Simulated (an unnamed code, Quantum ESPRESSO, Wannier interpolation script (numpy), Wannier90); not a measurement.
**Is honeycomb Sb sheet capped with H on both sides topological?**

Do the filled bands of honeycomb Sb sheet capped with H on both sides carry a topological index?

Main program and level: unnamed code; PBE, plane waves, spinors with spin–orbit coupling.

**1. The structure**

The cell holds 4 atoms: 2 Sb and 2 H. Cell: a = 5.097 Å, b = 5.097 Å, c = 16.550 Å, α = 90.0°, β = 90.0°, γ = 120.0°. own sheet built from covalent radii, 13 A of vacuum; start for a relaxation. Vacuum lies along c.

 

**2. Coarse relaxation**

The built sheet is only a guess, so atoms and in-plane cell are relaxed first, cheaply: no spin–orbit coupling and a coarse mesh. The height of the cell is held.

input.yaml

```yaml
crystal:
  lattice:
    - [5.096572, 0.0, 0.0]
    - [-2.548286, 4.413761, 0.0]
    - [0.0, 0.0, 16.55]
  atoms:
    - { symbol: Sb, position: [0.33333333, 0.66666667, 0.50453172] }
    - { symbol: Sb, position: [0.66666667, 0.33333333, 0.49546828] }
    - { symbol: H, position: [0.33333333, 0.66666667, 0.60725076] }
    - { symbol: H, position: [0.66666667, 0.33333333, 0.39274924] }
kpoints:
  mp_grid: { grid: [4, 4, 1] }
scf:
  occupations: { method: fermi_dirac, width: 0.05 }
  max_iter: 100
hamiltonian:
  xc: pbe
relax:
  adjacent_minimum: "off"
  f_tol: 0.05
  max_steps: 40
  cell: { fix: [c, alpha, beta] }
```

The run is started by

```sh
> dft run input.yaml --threads 4 --pin off --max-ram 10240MiB --backend cpu --events-out ev --progress --plain --runs-dir out
```

Numbers of over 12 decimals in the logs are rounded to 6 here.

The program printed:

```text
Engine: dft, x86_64-unknown-linux-gnu
Pseudopotentials: kind: paw
Pseudopotential: Sb, paw, valence charge 15, recommended cutoff 420 eV (normal), Sb.paw
Pseudopotential: H, paw, valence charge 1, recommended cutoff 420 eV (normal), H.paw
Functional definition: PBE
  parameter kappa = 0.804
  parameter beta = 0.066725
  exchange = pbe_x(kappa = kappa, mu = beta*pi^2/3)
[...]
cell:  # Å, volume = 399.7740 Å³
    - [5.281326, 0.0, 0]
    - [-2.640663, 4.573763, 0]
    - [0, 0, 16.55]
  atoms:
    - { symbol: Sb, position: [0.333333, 0.666667, 0.497517] }
    - { symbol: Sb, position: [0.666667, 0.333333, 0.502483] }
    - { symbol: H, position: [0.333333, 0.666667, 0.601690] }
    - { symbol: H, position: [0.666667, 0.333333, 0.398310] }
[key lines of the parts left out:]
SCF converged after 5 iterations
Free energy (F): -12999.782800 eV
Fermi energy:    -1.548747 eV
P = ⅓ Tr σ = 0.0205 GPa (0.205 kbar)
```

The job ended after 2 s (4 threads of Intel Xeon 6975P-C (Granite Rapids), shared host; peak memory 0.61 GiB).

Relaxation path:

| step | energy less that of the first step (eV) | largest force component (eV/Å) | pressure (GPa) | volume (Å³) |
| --- | --- | --- | --- | --- |
| 1 | 0.0000 | 0.8460 | 0.86 | 372.29 |
| 2 | -0.1112 | 0.6444 | 0.09 | 387.30 |
| 3 | -0.1566 | 0.1153 | 0.07 | 394.81 |
| 4 | -0.1601 | 0.0117 | 0.02 | 399.77 |
| 5* | -0.1632 | 0.0107 | 0.02 | 399.77 |

Relaxation steps marked * repeat the geometry before them on a plane-wave basis chosen anew for their cell, so energy and pressure can jump there.

Forces are held to the 12 operations that the run works with; a distortion that breaks them can't arise in this run.

| cell as run | before | after | change |
| --- | --- | --- | --- |
| a (Å) | 5.097 | 5.281 | +3.6 % |
| b (Å) | 5.097 | 5.281 | +3.6 % |

The atoms that moved most (Å, along periodic axes as changes of fractional coordinates times the final cell, across vacuum about the mean position):

| atom | dx | dy | dz | length |
| --- | --- | --- | --- | --- |
| Sb2 | 0.000 | 0.000 | 0.116 | 0.116 |
| Sb1 | 0.000 | 0.000 | -0.116 | 0.116 |
| H3 | 0.000 | 0.000 | -0.092 | 0.092 |
| H4 | 0.000 | 0.000 | 0.092 | 0.092 |

The relaxed structure:

```cif
data_structure
_symmetry_space_group_name_H-M 'P 1'
_symmetry_Int_Tables_number 1
_cell_length_a 5.2813
_cell_length_b 5.2813
_cell_length_c 16.5500
_cell_angle_alpha 90.000
_cell_angle_beta 90.000
_cell_angle_gamma 120.000
_cell_volume 399.77
loop_
_atom_site_label
_atom_site_type_symbol
_atom_site_fract_x
_atom_site_fract_y
_atom_site_fract_z
_atom_site_occupancy
Sb1 Sb 0.33333 0.66667 0.49752 1
Sb2 Sb 0.66667 0.33333 0.50248 1
H3 H 0.33333 0.66667 0.60169 1
H4 H 0.66667 0.33333 0.39831 1
```

**3. Relaxation**

A finer mesh and a tighter force limit carry the relaxation on; a new start also renews the basis for the changed cell.

input.yaml

```yaml
crystal:
  lattice:
    - [5.2813260758, 0.0, 0.0]
    - [-2.6406630379, 4.5737625473, 0.0]
    - [0.0, 0.0, 16.55]
  atoms:
    - { symbol: Sb, position: [0.3333333333, 0.6666666667, 0.4975165676] }
    - { symbol: Sb, position: [0.6666666667, 0.3333333333, 0.5024834324] }
    - { symbol: H, position: [0.3333333333, 0.6666666667, 0.6016899531] }
    - { symbol: H, position: [0.6666666667, 0.3333333333, 0.3983100469] }
kpoints:
  mp_grid: { grid: [5, 5, 1] }
scf:
  occupations: { method: fermi_dirac, width: 0.05 }
  max_iter: 100
hamiltonian:
  xc: pbe
relax:
  adjacent_minimum: "off"
  f_tol: 0.01
  max_steps: 60
  cell: { fix: [c, alpha, beta] }
```

The program printed:

```text
[...]
Crystal: 4 atoms, lattice volume = 399.774 Å³
Basis set: ecut = 420 eV, 7801 PW (Γ), exchange–correlation on 72×72×240 points (8 copies of the dense FFT grid, shifted against one another)
Bands: 20, of which v1, the nominal top of the filled ones, is band 16 counted from 1 (15 counted from 0)
Symmetry: 12 space group operations
[...]
k-points: 5 of 25
[...]
--- Relaxed structure (1 steps of the walk, 1 accepted, 1 SCFs on fresh bases) ---
[...]
cell:  # Å, volume = 399.7740 Å³
    - [5.281326, 0.0, 0.0]
    - [-2.640663, 4.573763, 0.0]
    - [0.0, 0.0, 16.55]
  atoms:
    - { symbol: Sb, position: [0.333333, 0.666667, 0.4975165676] }
    - { symbol: Sb, position: [0.666667, 0.333333, 0.5024834324] }
    - { symbol: H, position: [0.333333, 0.666667, 0.6016899531] }
    - { symbol: H, position: [0.666667, 0.333333, 0.398310] }
[key lines of the parts left out:]
SCF converged after 5 iterations
Free energy (F): -12999.817106 eV
Fermi energy:    -1.552065 eV
P = ⅓ Tr σ = -0.0180 GPa (-0.180 kbar)
```

Run time: 1.1 s. Hardware: 4 threads; peak memory 0.66 GiB.

Little changed from the start: no atom moved by 0.005 Å and no cell edge by 0.1 %.

**4. SCF on spinors, the unnamed code**

Spin–orbit coupling can change the order of the bands, so the run uses two-component states.

input.yaml, the sections that differ from step 3:

```yaml
kpoints:
  mp_grid: { grid: [5, 5, 1] }
  band_path:
    path:
      - [0.0, 0.0, 0.0]
      - [0.5, 0.0, 0.0]
      - [0.3333333333, 0.3333333333, 0.0]
      - [0.0, 0.0, 0.0]
    npoints: 15
scf:
  occupations: { method: fermi_dirac, width: 0.05 }
  n_extra_bands: 10
  max_iter: 120
magnetization:
  noncollinear: true
  spin_orbit: true
output:
  write_bands: true
  eigenvalues: true
checkpoint:
  write: ck
# crystal, hamiltonian: as in step 3
# relax: removed
```

The program printed:

```text
[...]
non-collinear run that drives no moment, with spin-orbit: no starting moment large enough to seed its density (crystal.atoms[].spin), no starting occupations that ask for one, no magnetisation constraint and no magnetic field, so the semilocal B_xc is pinned to zero
Crystal: 4 atoms, lattice volume = 399.774 Å³
Basis set: ecut = 420 eV, 7801 PW (Γ)
[...]
k-point 0: bands = [... 28 lower, -4.4537, -4.4537, -4.1895, -4.1895, -0.9600, -0.9600, -0.5993, -0.5993, ... 6 higher]
  k-point 1: bands = [... 28 lower, -4.6089, -4.6089, -3.7703, -3.7703, -0.7321, -0.7321, -0.0299, -0.0299, ... 6 higher]
  k-point 2: bands = [... 28 lower, -4.9400, -4.9400, -3.3699, -3.3699, 0.1904, 0.1904, 0.9756, 0.9756, ... 6 higher]
  k-point 4: bands = [... 28 lower, -5.3100, -5.3100, -2.3526, -2.3526, -0.4453, -0.4453, 1.2389, 1.2389, ... 6 higher]
[key lines of the parts left out:]
SCF converged after 7 iterations
Magnetization: |M| = 0.0000 μB,  M = (+0.0000, +0.0000, +0.0000) μB
Free energy (F): -13004.641625 eV
Fermi energy:    -1.613949 eV
```

Elapsed: 12 s, on 4 threads; peak memory 1.5 GiB.

Read from the output:

- Fermi energy: -1.614 eV
- gap, the smaller of mesh and path: 0.424 eV

The run, held to time reversal, converged; its Fermi energy lies at -1.61 eV on this program's zero.

**5. Topological invariants**

The run restarts from the converged density, follows the filled states over planes of the zone, and reads parities where the symmetry of the state allows it.

input.yaml, the sections that differ from step 4:

```yaml
kpoints:
  mp_grid: { grid: [5, 5, 1] }
checkpoint:
  read: ck
output:
  topological_invariants: true
# crystal, scf, hamiltonian, magnetization: as in step 4
```

The program printed:

```text
[...]
Crystal: 4 atoms, lattice volume = 399.774 Å³
Basis set: ecut = 420 eV, 7801 PW (Γ)
Bands: 42, of which v1, the nominal top of the filled ones, is band 32 counted from 1 (31 counted from 0)
Symmetry: 12 space group operations + 12 with time reversal
[...]
k-points: 5 of 25
[...]
--- Topological invariants of the lowest 32 bands, as many as the electrons (of this functional, at the state reached) ---
  two sampled axes: the sheet's index is ν = 1
  bands 32 and 33 are separated throughout the plane, as estimated from the states at the SCF's k-points
  smallest direct gap kept (no minimum is searched for): 0.4269 eV, known to 1.3e-3 eV, at k = (0.3354, 0.3354, 0.0000) in reciprocal vectors
  plane       ν
  k3 = 0      1
[key lines of the parts left out:]
Converged-ψ floor refinement (derivative, response, wavefunction or occupation consumer): ⟨swp⟩=7.2  Hψ=882  notcnv=0
SCF converged after 3 iterations
Magnetization: |M| = 0.0000 μB,  M = (+0.0000, +0.0000, +0.0000) μB
Free energy (F): -13004.641625 eV
Fermi energy:    -1.613922 eV
```

Run time: 8.7 s. Hardware: 4 threads; peak memory 1.3 GiB; 31 s of CPU time.

Planes of the zone:

| normal | place | result |
| --- | --- | --- |
| b3 | centre | ν = 1 |

Odd-parity filled bands at the time-reversal-invariant points:

| k | odd bands |
| --- | --- |
| (0.0, 0.0, 0.0) | 14 |
| (0.0, 0.5, 0.0) | 16 |
| (0.5, 0.0, 0.0) | 16 |
| (0.5, 0.5, 0.0) | 16 |

The Z₂ index is 1: the filled bands are those of a quantum spin Hall system, with protected edge states across the direct gap.

**6. Summary of results**

```yaml
direct_gap_between_filled_and_empty_bands: open
z_index_of_the_sheet: 1
```

In words: The Z₂ index is 1: the filled bands are those of a quantum spin Hall system, with protected edge states across the direct gap. Semilocal functionals can invert narrow gaps falsely.

[Logs and program files are shortened in this print: banners, set-up blocks, solver, clock and traceback lines can be left out without a mark of their own.]

[Logs are printed without paths, hosts, clocks, repeated set-up lines and the standing remarks that a program may print on its own settings, such as how far it seeks lower states.]

[Hosts, paths, dates, database ids (printed as entryN), source tags and the programs' standing remarks are cut or masked in the printed files.]

[Where a cell is said to come from a database of computed structures, the database is the Materials Project.]

[Lattice constants of own cells that a recipe calls measured were typed without a cited source.]

[This study's Quantum ESPRESSO runs used version 7.5.]
